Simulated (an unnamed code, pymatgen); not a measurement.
**What cell gives these lines?**

Radiation: neutrons of λ = 1 Å. One phase. Its formula is BaMn3. Its calculated density is 6.70 g/cm³.

Simulated with pymatgen: kinematic powder neutron diffraction, constant wavelength, bound coherent scattering lengths of natural elements, Lorentz factor 1/(sin² θ cos θ), nuclear scattering alone; isotropic B of 0.72 Å² (Ba) and 1.24 Å² (Mn). Listed are lines of intensity 0.1 or more between 2° and 80°, the first 20.

```csv
2θ (°),d (Å),I
13.627,4.2144,100.0
19.318,2.9800,98.1
23.717,2.4332,19.4
27.452,2.1072,10.5
30.768,1.8847,74.1
33.789,1.7205,60.6
39.214,1.4900,8.9
41.700,1.4048,47.8
44.070,1.3327,33.8
46.343,1.2707,11.5
48.533,1.2166,3.4
50.652,1.1689,24.6
52.708,1.1263,45.0
56.662,1.0536,1.6
58.572,1.0221,35.2
60.444,0.9933,24.5
62.282,0.9668,4.8
64.089,0.9424,4.4
65.869,0.9197,26.7
67.625,0.8985,12.5
```

Q: What are the crystal system, the lattice parameters and the possible space groups?

Take 1/d² = (2 sin θ/λ)² for each line. The values are whole multiples N of one number, 0.056303 Å⁻², so the metric is cubic with N = h² + k² + l².

```
2θ (°)  1/d² (Å⁻²)   N       hkl  a = d√N (Å)
13.627     0.05630   1       100       4.2145
19.318     0.11261   2       110       4.2144
23.717     0.16891   3       111       4.2143
27.452     0.22521   4       200       4.2144
30.768     0.28151   5       210       4.2144
33.789     0.33782   6       211       4.2144
39.214     0.45042   8       220       4.2144
41.700     0.50672   9  221, 300       4.2144
44.070     0.56302  10       310       4.2144
46.343     0.61932  11       311       4.2144
48.533     0.67562  12       222       4.2144
50.652     0.73194  13       320       4.2144
52.708     0.78825  14       321       4.2144
56.662     0.90085  16       400       4.2144
58.572     0.95715  17  410, 322       4.2144
60.444     1.01345  18  411, 330       4.2144
62.282     1.06976  19       331       4.2144
64.089     1.12605  20       420       4.2144
65.869     1.18235  21       421       4.2144
67.625     1.23867  22       332       4.2144
```

Cell: a = 4.2144 Å; volume 74.9 Å³.

In the true structure no condition holds for general hkl: the lattice is primitive. The space group sets no further condition on zones or rows. Absences alone leave P23, Pm-3, P432, P-43m and Pm-3m; intensities must choose among them.

Z = ρV/(1.6605 M) = 6.70 × 74.9/(1.6605 × 302.14) = 1.00, so Z = 1.

Structure used (BaMn₃, Pm-3m (no. 221)):

```
site  atom    x    y  z
  1a    Ba    0    0  0
  3c    Mn  1/2  1/2  0
```

A made-up structure: cell and coordinates come from a PBEsol relaxation of a made-up starting structure.

Run times and hardware (BaMn3), all on 4 threads of Intel Xeon 6975P-C (Granite Rapids), shared host:

| program | run | level | atoms | k-mesh | cutoff | wall time |
| --- | --- | --- | --- | --- | --- | --- |
| pymatgen | neutron powder pattern | – | – | – | – | 1 s |
| unnamed code | cell relaxation | PBEsol, spin-polarised | 4 | 6×6×6 | 420 eV | 7.1 s |

[Logs are printed without paths, hosts, clocks, repeated set-up lines and the standing remarks that a program may print on its own settings, such as how far it seeks lower states.]

[A formula made up here can match a known compound.]
